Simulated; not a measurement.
# Static equation of state of random alloy of the diamond Si-Ge line, x = 0.5 (64 atoms)

The cell holds 64 atoms: 32 Si and 32 Ge. Its edges and angles: a = 11.221 Å, b = 11.217 Å, c = 11.220 Å, α = 90.0°, β = 90.0°, γ = 90.0°. It derives from Si (diamond Si-Ge) and Ge, repeated 2×2×2. The starting structure: Diamond Si-Ge: 64 atoms, 32 of 64 Si sites given to Ge at random, cell and internal coordinates interpolated linearly between the end members (Vegard's rule); not relaxed, displaced by a Gaussian of 0.02 Å. Lattice constants are starting values near those of PBE.

Calculated with an electronic-structure code: Kohn-Sham DFT, PBE, PAW (set soft_2), plane waves; cutoff 420 eV, Γ point, fixed occupations. Cell and atoms were relaxed first, to V0 = 22.067 Å³ an atom at a residual P0 = 0.001 GPa. The cell was then scaled evenly, and the atoms were relaxed at each volume.

```
volume (Å³/atom)  pressure (GPa)
          19.861           10.13
          20.743               ?
          21.405           2.489
          22.729          -2.110
          23.391          -3.899
```

**Question.** Fit the third-order Birch–Murnaghan equation to the rows given and interpolate to the withheld row.

**Working.**

Take the Eulerian strain f = ½[(V0/V)^(2/3) − 1] and the normalised pressure F = (P − P0) / [3f(1 + 2f)^(5/2)]. The third-order Birch–Murnaghan equation is then the line F = B0 + (3/2)B0(B′ − 4) f, so u = f and v = F.

| u = f | v = F (GPa) |
| --- | --- |
| 0.0363831 | 77.8410 |
| 0.0102568 | 76.8475 |
| -0.00975657 | 75.7758 |
| -0.0190504 | 75.1907 |

With n = 4: mean u = 0.00445823, mean v = 76.4137, Σ(u − ū)² = 0.0018075, Σ(u − ū)(v − v̄) = 0.085902. Slope b = 0.085902 / 0.0018075 = 47.524; intercept a = v̄ − b ū = 76.202.

So B0 = a = 76.2 GPa and B′ = 4 + 2b/(3a) = 4.42. At the withheld volume f = 0.02106, F = a + b f = 77.20 GPa, and P = P0 + 3f(1 + 2f)^(5/2) F.

Prediction at 20.743: 5.408 GPa. The run gave 5.420 GPa, so the fit is low by 0.013 GPa (0.23 % of the value).

B′ = 4.4 lies in the range of 3 to 6 that is common for dense crystals. Among the rows given, the largest miss of the fit is at 19.861, by 0.012 GPa (0.083 % of the range of the table).

Limits: Static cells at zero temperature; the cell shape is held. The program notes that the SCF threshold of these relaxations is loose for the stress. Only the Γ point is sampled, in a cell whose shortest periodic width is 11 Å.

Wall times in the study that this comes from, which may hold more runs than are used here (PBE, SiGe, 64 atoms, k-mesh 1×1×1, cutoff 420 eV), all on 4 threads of Arm Neoverse V1, shared host:

| run | runs | wall time |
| --- | --- | --- |
| SCF and DOS | 1 | 24 s |
| relaxation of atoms | 5 | 30 to 32 s each |

[Logs are printed without paths, hosts, clocks, repeated set-up lines and the standing remarks that a program may print on its own settings, such as how far it seeks lower states.]

[Hosts, paths, dates, database ids (printed as entryN), source tags and the programs' standing remarks are cut or masked in the printed files.]
